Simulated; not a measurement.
# How the conductance of NbC/SiC/NbC changes with thickness, part 4 of 6

Aim: the conductance of NbC/SiC/NbC junctions as the barrier thickens. Both electrodes are NbC rock salt(111); the barrier is SiC zinc blende(111) (whole bilayers). In the first transport cell, after relaxation, the nearest pair of electrode and barrier is Nb–C at 2.18 Å, along the normal, at the lower face and Nb–Si at 3.02 Å, at a slant, at the upper one. All share a net of side 3.14 Å, which strains the lower electrode by -1.3 % and the barrier by +1.4 %, against typed lattice constants near PBE's. The first steps treat the bulk electrodes alone.

PBE DFT, plane waves, PAW files (the session's first sound run).

So far, transmission at the Fermi level (a spin, zone mean): step 4 (T(E) of the junction) 0.155. Also channels of the lower lead: step 4 1.25.

**5. Conductance, atomic planes in the barrier 4, gap between the electrodes 7.77 Å**

Level of this step: PBE DFT, plane waves, PAW files; ballistic transmission by layer matching between semi-infinite leads.

System of this step: NbC/SiC/NbC. The cell holds 34 atoms: 16 Nb, 16 C and 2 Si. Cell: a = 3.140 Å, b = 3.140 Å, c = 57.829 Å, α = 90.0°, β = 90.0°, γ = 120.0°. Regions: left electrode, 15 atoms (8 Nb and 7 C); barrier, 4 atoms (2 C and 2 Si); right electrode, 15 atoms (8 Nb and 7 C). Vacuum lies along c.

The conductance needs T(E) within ten thermal energies of the Fermi level, on steps under 1.5 kT, and a finer mesh (30×30), since the current can rest on few wavevectors.

input.yaml

```yaml
crystal:
  lattice:
    - [3.14, 0.0, 0.0]
    - [-1.57, 2.7193197679, 0.0]
    - [0.0, 0.0, 57.8286329293]
  atoms:
    - { symbol: Nb, position: [0.33333333, 0.66666667, 0.1210473021] }
    - { symbol: C, position: [0.66666667, 0.33333333, 0.1435928598] }
    - { symbol: Nb, position: [0.0, 0.0, 0.1661384174] }
    - { symbol: C, position: [0.33333333, 0.66666667, 0.1886839751] }
    - { symbol: Nb, position: [0.66666667, 0.33333333, 0.2112295327] }
    - { symbol: C, position: [0.0, 0.0, 0.2337750904] }
    - { symbol: Nb, position: [0.33333333, 0.66666667, 0.256320648] }
    - { symbol: C, position: [0.66666667, 0.33333333, 0.2788662057] }
    - { symbol: Nb, position: [0.0, 0.0, 0.3014117633] }
    - { symbol: C, position: [0.33333333, 0.66666667, 0.323957321] }
    - { symbol: Nb, position: [0.66666667, 0.33333333, 0.3465028786] }
    - { symbol: C, position: [0.0, 0.0, 0.3690484363] }
    - { symbol: Nb, position: [0.33333333, 0.66666667, 0.391593994] }
    - { symbol: C, position: [0.66666667, 0.33333333, 0.4141395516] }
    - { symbol: Nb, position: [0.0, 0.0, 0.4325476164] }
    - { symbol: C, position: [0.0, 0.0, 0.4702158886] }
    - { symbol: Si, position: [0.33333333, 0.66666667, 0.4801750334] }
    - { symbol: C, position: [0.33333333, 0.66666667, 0.5135734189] }
    - { symbol: Si, position: [0.66666667, 0.33333333, 0.5252416639] }
    - { symbol: Nb, position: [0.0, 0.0, 0.5669911383] }
    - { symbol: C, position: [0.33333333, 0.66666667, 0.5858604484] }
    - { symbol: Nb, position: [0.66666667, 0.33333333, 0.608406006] }
    - { symbol: C, position: [0.0, 0.0, 0.6309515637] }
    - { symbol: Nb, position: [0.33333333, 0.66666667, 0.6534971214] }
    - { symbol: C, position: [0.66666667, 0.33333333, 0.676042679] }
    - { symbol: Nb, position: [0.0, 0.0, 0.6985882367] }
    - { symbol: C, position: [0.33333333, 0.66666667, 0.7211337943] }
    - { symbol: Nb, position: [0.66666667, 0.33333333, 0.743679352] }
    - { symbol: C, position: [0.0, 0.0, 0.7662249096] }
    - { symbol: Nb, position: [0.33333333, 0.66666667, 0.7887704673] }
    - { symbol: C, position: [0.66666667, 0.33333333, 0.8113160249] }
    - { symbol: Nb, position: [0.0, 0.0, 0.8338615826] }
    - { symbol: C, position: [0.33333333, 0.66666667, 0.8564071402] }
    - { symbol: Nb, position: [0.66666667, 0.33333333, 0.8789526979] }
kpoints:
  mp_grid: { grid: [12, 12, 1] }
scf:
  occupations: { method: fermi_dirac, width: 0.1 }
  max_iter: 150
hamiltonian:
  xc: pbe
output:
  transmission:
    kmesh: [30, 30]
    e_range: [-0.26, 0.27]
    de: 0.0375
    leads: [[6, 8], [26, 28]]
```

On the command line:

```sh
> dft run input.yaml --threads 4 --pin off --max-ram 10240MiB --backend cpu --events-out ev --progress --plain --runs-dir out
```

Numbers of over 12 decimals in the logs are rounded to 6 here.

The log of the run:

```text
[...]
Crystal: 34 atoms, lattice volume = 493.779 Å³
Basis set: ecut = 420 eV, 9553 PW (Γ)
Bands: 174, of which v1, the nominal top of the filled ones, is band 140 counted from 1 (139 counted from 0)
Symmetry: 6 space group operations
[...]
k-points: 19 of 144 (time reversal used)
[...]
SCF iter   1: F=—  HF=-78136.580443 eV  |F-HF|=—  |Δ(HF+E_count)|=         —  Δρ=1.01e-2  dr2=4.03e1  ethr=1.77e-3  ⟨swp⟩=7.4  Hψ=15486  notcnv=0
[...]
SCF iter  10: F=-78136.217726 eV  HF=-78136.217726 eV  |F-HF|=1.19e-8  |Δ(HF+E_count)|=   3.04e-9  Δρ=7.26e-7  dr2=1.48e-8  ethr=3.57e-11  ⟨swp⟩=8.3  Hψ=8295  notcnv=0
SCF 1 converged in 10 iterations: F = -78136.217726 eV  dr2 = 1.48e-8
[...]
transmission: 404 of 4004 steps passed
transmission: 804 of 4004 steps passed
[...]
transmission: 4004 of 4004 steps passed
SCF converged after 10 iterations
Free energy (F): -78136.217726 eV
[...]
Internal energy: -78135.737275 eV  (E = F + TS)
E sigma→0 (E₀):  -78135.977500 eV
Entropy (-TS):   -0.480451 eV (-14.131 meV/atom)
Fermi energy:    13.137672 eV
[...]
--- Band table (eV; the first three rows and the last of 19) ---
  k-point 0: bands = [... 136 lower, 12.5842, 12.5842, 12.6937, 12.6952, 12.7588, 12.7924, 12.7924, 12.8616, ... 30 higher]
  k-point 1: bands = [... 136 lower, 12.4976, 12.5504, 12.5885, 12.6130, 12.6542, 12.8312, 12.9292, 13.0386, ... 30 higher]
  k-point 2: bands = [... 136 lower, 12.3939, 12.6386, 12.6655, 12.6879, 12.8338, 12.9110, 12.9346, 12.9739, ... 30 higher]
  k-point 18: bands = [... 136 lower, 13.7973, 13.9308, 13.9759, 14.0339, 14.0702, 14.0704, 14.0840, 14.1177, ... 30 higher]
--- Transmission ---
  basis      : 73 plane waves across, 44 finite elements along
  points     : 91, standing for a mesh of 30 x 30
  filling    : by the input's occupations and mesh, since the crystals that have channels conduct as metals do. If one of these is a semiconductor, that mesh has misplaced its level
[...]
filled         : 12.0 meV over the level at which it is neutral
    channels       : 1.233333e0 a spin
    conductance    : 1.1152e15 S/m² at 300 K; may be off by some 0.0 % by where its bands' edges are placed, 3.6 % from the k-mesh, 0.2 % from the distance to neutral
    slowest decay  : 0.2063 /Å at (0.3333, 0.3000)
[...]
filled         : 10.7 meV over the level at which it is neutral
    channels       : 1.233333e0 a spin
[...]
slowest decay  : 0.2067 /Å at (0.3333, 0.3000)
  junction   : crystal 0 to crystal 1, 17.31 to 40.28 Å
    transmission   : 1.878668e-1 a spin
    conductance    : 1.7862e14 S/m² at 300 K (1.6382e14 on every other point, 1.8075e14 on every other energy)
    error estimate : 1.2 % from the energy spacing and 2.0 % from band edges of the leads and from resonances (wavevectors taken as independent; lower de), 10.7 % from the k-mesh, 61.5 % from the steps of its leads' Hamiltonians or their offsets (lay more layers), 2.4 % from the distance to neutral
    resistance     : 4.7015e-3 Ω µm² beyond half of each lead's own
```

It took 2.2 min on 4 threads of Arm Neoverse V2, shared host; peak memory 2.5 GiB.

This step gave:

```
free energy                                         : -78136.2177 eV
Fermi energy                                        : 13.14 eV
transmission at the Fermi level (a spin, zone mean) : 0.1879
channels of the lower lead                          : 1.233
channels of the upper lead                          : 1.233
potential step in the lower lead                    : 31.8 meV
ballistic conductance of the lower lead             : 1.12e15 S/m²
potential step in the upper lead                    : 39.6 meV
ballistic conductance of the upper lead             : 1.11e15 S/m²
junction conductance                                : 1.79e14 S/m²
error estimates by source, in the log's order       : 1.2, 2, 10.7, 61.5, 2.4 %
resistance-area product beyond the leads            : 0.004701 Ω um²
```

One spin. Table of transmission, zone mean by energy, zero at the Fermi level:

```
energy (eV)  transmission, zone mean
     -0.260                    0.229
     -0.223                    0.241
     -0.185                    0.257
     -0.147                    0.240
     -0.110                    0.233
     -0.072                    0.244
     -0.035                    0.212
      0.003                    0.188
      0.040                    0.186
      0.077                    0.184
      0.115                    0.168
      0.152                    0.153
      0.190                    0.153
      0.228                    0.143
      0.265                    0.153
```

One spin. Table of open channels, zone mean by energy, zero at the Fermi level:

```
energy (eV)  lower lead  upper lead
     -0.260        1.11        1.11
     -0.223        1.12        1.11
     -0.185        1.15        1.15
     -0.147        1.14        1.14
     -0.110        1.14        1.14
     -0.072        1.23        1.23
     -0.035        1.22        1.23
      0.003        1.23        1.23
      0.040        1.24        1.24
      0.077        1.25        1.25
      0.115        1.25        1.26
      0.152        1.27        1.27
      0.190        1.27        1.27
      0.228        1.29        1.29
      0.265        1.31        1.31
```

Transmission over k1 and k2. At 0.0025 eV from the Fermi level.

Ten even steps from '_' (0.000) to '@' (0.876), each cell a mean:
```
..........__..........__..........____==::..::__::__..++____
..............::::::::..............__::==....______..--::::
..............--##%%%%**==............::::....________..::::
................##++--==##....................____________..
......::--....__..==..__::--..__....--::......____________..
..__..--##%%::..__::..____..::__..::%%##--..____::__....__::
::....::@@++----....::::--==--__::----==##++::..::__..--::..
......::%%++..____::::::++**--..--..____::##**::..__..++..==
........--##--..____##--........--##..__..==%%--........____
..............::..--++==..______..--**::::--::..........__..
::............____....::..__________::....______............
..................::--::==::________..====--..::............
..____........--**==....--**::....__..==##..__::--++::......
..==__==..__..::%%++..____----..--==--::==..____::**##::....
....--==..__::..::##**--::::--__--**++::..::..::::==@@--....
..::......__--__....**####--..__::..__..::....::--%%%%--..__
....____________......--==....__..--..__..==..__..::==::....
::::____________::::..............::**--::++++..............
......__________....................**##%%%%%%--............
..==--::..______..::====..............::--::--::............
..____++..__..__....--::____......................__........
::..__::..__--__..::..::..__..::..__......::____--__....__..
```
Columns: k1 (b1) from -0.5 to 0.467; rows upwards: k2 (b2) from -0.5 to 0.467.

G = 1.8e14 S/m² (1/G = 0.00560 Ω µm²). The largest error estimate is 62 %, from the leads' potential steps. In the worse lead the potential repeats within 40 meV, which the program flags as too much for a lead, so G carries that doubt. By hand, Landauer's formula with T at one energy: G = (e²/h) ΣT / A = 3.874e-5 S × 0.376 / 8.539 Å² = 1.7e14 S/m², with T summed over both spins. The printed value averages T over the Fermi window and is 1.0 times this.

**6. Conductance, 36 atoms**

System of this step: NbC/SiC/NbC. The cell holds 36 atoms: 16 Nb, 17 C and 3 Si. Cell: a = 3.140 Å, b = 3.140 Å, c = 60.344 Å, α = 90.0°, β = 90.0°, γ = 120.0°. Regions: left electrode, 15 atoms (8 Nb and 7 C); barrier, 6 atoms (3 C and 3 Si); right electrode, 15 atoms (8 Nb and 7 C). Vacuum lies along c.

Barrier layers are added or taken out in the middle, and the relaxed faces stay.

input.yaml

```yaml
crystal:
  lattice:
    - [3.14, 0.0, 0.0]
    - [-1.57, 2.7193197679, 0.0]
    - [0.0, 0.0, 60.3440214075]
  atoms:
    - { symbol: Nb, position: [0.33333333, 0.66666667, 0.1160015497] }
    - { symbol: C, position: [0.66666667, 0.33333333, 0.1376073153] }
    - { symbol: Nb, position: [0.0, 0.0, 0.1592130808] }
    - { symbol: C, position: [0.33333333, 0.66666667, 0.1808188463] }
    - { symbol: Nb, position: [0.66666667, 0.33333333, 0.2024246119] }
    - { symbol: C, position: [0.0, 0.0, 0.2240303774] }
    - { symbol: Nb, position: [0.33333333, 0.66666667, 0.2456361429] }
    - { symbol: C, position: [0.66666667, 0.33333333, 0.2672419085] }
    - { symbol: Nb, position: [0.0, 0.0, 0.288847674] }
    - { symbol: C, position: [0.33333333, 0.66666667, 0.3104534395] }
    - { symbol: Nb, position: [0.66666667, 0.33333333, 0.332059205] }
    - { symbol: C, position: [0.0, 0.0, 0.3536649706] }
    - { symbol: Nb, position: [0.33333333, 0.66666667, 0.3752707361] }
    - { symbol: C, position: [0.66666667, 0.33333333, 0.3968765016] }
    - { symbol: Nb, position: [0.0, 0.0, 0.4145172421] }
    - { symbol: C, position: [0.0, 0.0, 0.4506153449] }
    - { symbol: Si, position: [0.33333333, 0.66666667, 0.4601593513] }
    - { symbol: C, position: [0.33333333, 0.66666667, 0.492165554] }
    - { symbol: Si, position: [0.66666667, 0.33333333, 0.5021212893] }
    - { symbol: C, position: [0.66666667, 0.33333333, 0.5338496913] }
    - { symbol: Si, position: [0.0, 0.0, 0.5450315556] }
    - { symbol: Nb, position: [0.33333333, 0.66666667, 0.5850407392] }
    - { symbol: C, position: [0.66666667, 0.33333333, 0.6031234984] }
    - { symbol: Nb, position: [0.0, 0.0, 0.6247292639] }
    - { symbol: C, position: [0.33333333, 0.66666667, 0.6463350294] }
    - { symbol: Nb, position: [0.66666667, 0.33333333, 0.667940795] }
    - { symbol: C, position: [0.0, 0.0, 0.6895465605] }
    - { symbol: Nb, position: [0.33333333, 0.66666667, 0.711152326] }
    - { symbol: C, position: [0.66666667, 0.33333333, 0.7327580915] }
    - { symbol: Nb, position: [0.0, 0.0, 0.7543638571] }
    - { symbol: C, position: [0.33333333, 0.66666667, 0.7759696226] }
    - { symbol: Nb, position: [0.66666667, 0.33333333, 0.7975753881] }
    - { symbol: C, position: [0.0, 0.0, 0.8191811537] }
    - { symbol: Nb, position: [0.33333333, 0.66666667, 0.8407869192] }
    - { symbol: C, position: [0.66666667, 0.33333333, 0.8623926847] }
    - { symbol: Nb, position: [0.0, 0.0, 0.8839984503] }
kpoints:
  mp_grid: { grid: [12, 12, 1] }
scf:
  occupations: { method: fermi_dirac, width: 0.1 }
  max_iter: 150
hamiltonian:
  xc: pbe
output:
  transmission:
    kmesh: [30, 30]
    e_range: [-0.26, 0.27]
    de: 0.0375
    leads: [[6, 8], [28, 30]]
```

The log of the run:

```text
[...]
Crystal: 36 atoms, lattice volume = 515.257 Å³
Basis set: ecut = 420 eV, 9969 PW (Γ)
Bands: 180, of which v1, the nominal top of the filled ones, is band 144 counted from 1 (143 counted from 0)
Symmetry: 6 space group operations
[...]
k-points: 19 of 144 (time reversal used)
[...]
SCF iter   1: F=—  HF=-79023.682094 eV  |F-HF|=—  |Δ(HF+E_count)|=         —  Δρ=1.06e-2  dr2=6.07e1  ethr=1.77e-3  ⟨swp⟩=7.5  Hψ=16194  notcnv=0
[...]
SCF iter  10: F=-79023.242555 eV  HF=-79023.242556 eV  |F-HF|=8.93e-9  |Δ(HF+E_count)|=   6.81e-9  Δρ=8.66e-7  dr2=1.08e-8  ethr=3.47e-11  ⟨swp⟩=9.9  Hψ=8722  notcnv=0
SCF 1 converged in 10 iterations: F = -79023.242555 eV  dr2 = 1.08e-8
[...]
transmission: 431 of 4277 steps passed
transmission: 857 of 4277 steps passed
[...]
transmission: 4277 of 4277 steps passed
SCF converged after 10 iterations
Free energy (F): -79023.242555 eV
[...]
Internal energy: -79022.744072 eV  (E = F + TS)
E sigma→0 (E₀):  -79022.993314 eV
Entropy (-TS):   -0.498483 eV (-13.847 meV/atom)
Fermi energy:    12.992276 eV
[...]
--- Band table (eV; the first three rows and the last of 19) ---
  k-point 0: bands = [... 140 lower, 12.4446, 12.4446, 12.5489, 12.5500, 12.6439, 12.6439, 12.6657, 12.7189, ... 32 higher]
  k-point 1: bands = [... 140 lower, 12.3649, 12.4010, 12.4454, 12.4691, 12.5149, 12.6872, 12.7792, 12.8889, ... 32 higher]
  k-point 2: bands = [... 140 lower, 12.2583, 12.4904, 12.5201, 12.5678, 12.6841, 12.7599, 12.7881, 12.8271, ... 32 higher]
  k-point 18: bands = [... 140 lower, 13.6256, 13.7293, 13.8343, 13.8882, 13.9238, 13.9257, 13.9338, 13.9342, ... 32 higher]
--- Transmission ---
  basis      : 73 plane waves across, 47 finite elements along
  points     : 91, standing for a mesh of 30 x 30
[...]
filled         : 12.1 meV over the level at which it is neutral
    channels       : 1.233333e0 a spin
[...]
slowest decay  : 0.2062 /Å at (0.3333, 0.3000)
[...]
filled         : 11.1 meV over the level at which it is neutral
    channels       : 1.233333e0 a spin
[...]
slowest decay  : 0.2066 /Å at (0.3333, 0.3000)
  junction   : crystal 0 to crystal 1, 17.31 to 42.79 Å
    transmission   : 1.366029e-1 a spin
[...]
resistance     : 7.3024e-3 Ω µm² beyond half of each lead's own
```

The job ended after 2.7 min (4 threads; peak memory 2.7 GiB).

Numbers from this step:

| Property | Result |
| --- | --- |
| free energy | -79023.2426 eV |
| Fermi energy | 12.99 eV |
| transmission at the Fermi level (a spin, zone mean) | 0.1366 |
| potential step in the lower lead | 31.9 meV |
| potential step in the upper lead | 38.1 meV |
| junction conductance | 1.22e14 S/m² |
| error estimates by source, in the log's order | 0.9, 0.3, 13.2, 74.8, 0.4 % |
| resistance-area product beyond the leads | 0.007302 Ω um² |

One spin. Transmission, zone mean against energy, zero at the Fermi level:

```
energy (eV)  transmission, zone mean
     -0.260                    0.168
     -0.223                    0.151
     -0.185                    0.142
     -0.147                    0.125
     -0.110                    0.105
     -0.072                    0.117
     -0.035                    0.150
      0.003                    0.137
      0.040                    0.124
      0.077                    0.132
      0.115                    0.143
      0.152                    0.137
      0.190                    0.153
      0.228                    0.135
      0.265                    0.108
```

One spin. Open channels, zone mean against energy, zero at the Fermi level:

```
energy (eV)  lower lead  upper lead
     -0.260        1.11        1.11
     -0.223        1.12        1.11
     -0.185        1.15        1.15
     -0.147        1.14        1.14
     -0.110        1.14        1.14
     -0.072        1.23        1.23
     -0.035        1.22        1.22
      0.003        1.23        1.23
      0.040        1.24        1.24
      0.077        1.25        1.25
      0.115        1.25        1.25
      0.152        1.27        1.27
      0.190        1.27        1.27
      0.228        1.29        1.29
      0.265        1.31        1.31
```

Transmission over k1 and k2. At 0.0025 eV from the Fermi level.

Ten even steps from '0' (0.000) to '9' (0.817), each cell a mean:
```
000005700064200000001141411000
000009400003550000000001100000
000139200000137211001100000001
357874110000011377654321000012
332111101000001111123321100022
100000010010001010000000510014
430000000122233020000000721001
154000000221332131000000630000
006400000062000015100000380000
000651010242000001422011290000
000054110111000000111000162000
000009211032310000023301017300
000009200000341000026000001640
000005500000022112213100000063
310012700000003034421200000005
331001500000001020002001000000
112000201111011010000010110011
432000013455554210000001135666
111000000121233471000000285421
000000000000000017410000391000
000011313110000000454000760000
000002601520000000014400630000
```
Columns: k1 (b1) from -0.5 to 0.467; rows upwards: k2 (b2) from -0.5 to 0.467.

G = 1.2e14 S/m² (1/G = 0.00820 Ω µm²), 0.68 times the step before of this kind, a change inside the error estimates. The largest error estimate is 75 %, from the leads' potential steps. In the worse lead the potential repeats within 38 meV, which the program flags as too much for a lead, so G carries that doubt.

(Continued in part 5 of 6.)

[Logs are printed without paths, hosts, clocks, repeated set-up lines and the standing remarks that a program may print on its own settings, such as how far it seeks lower states.]

[Hosts, paths, dates, database ids (printed as entryN), source tags and the programs' standing remarks are cut or masked in the printed files.]
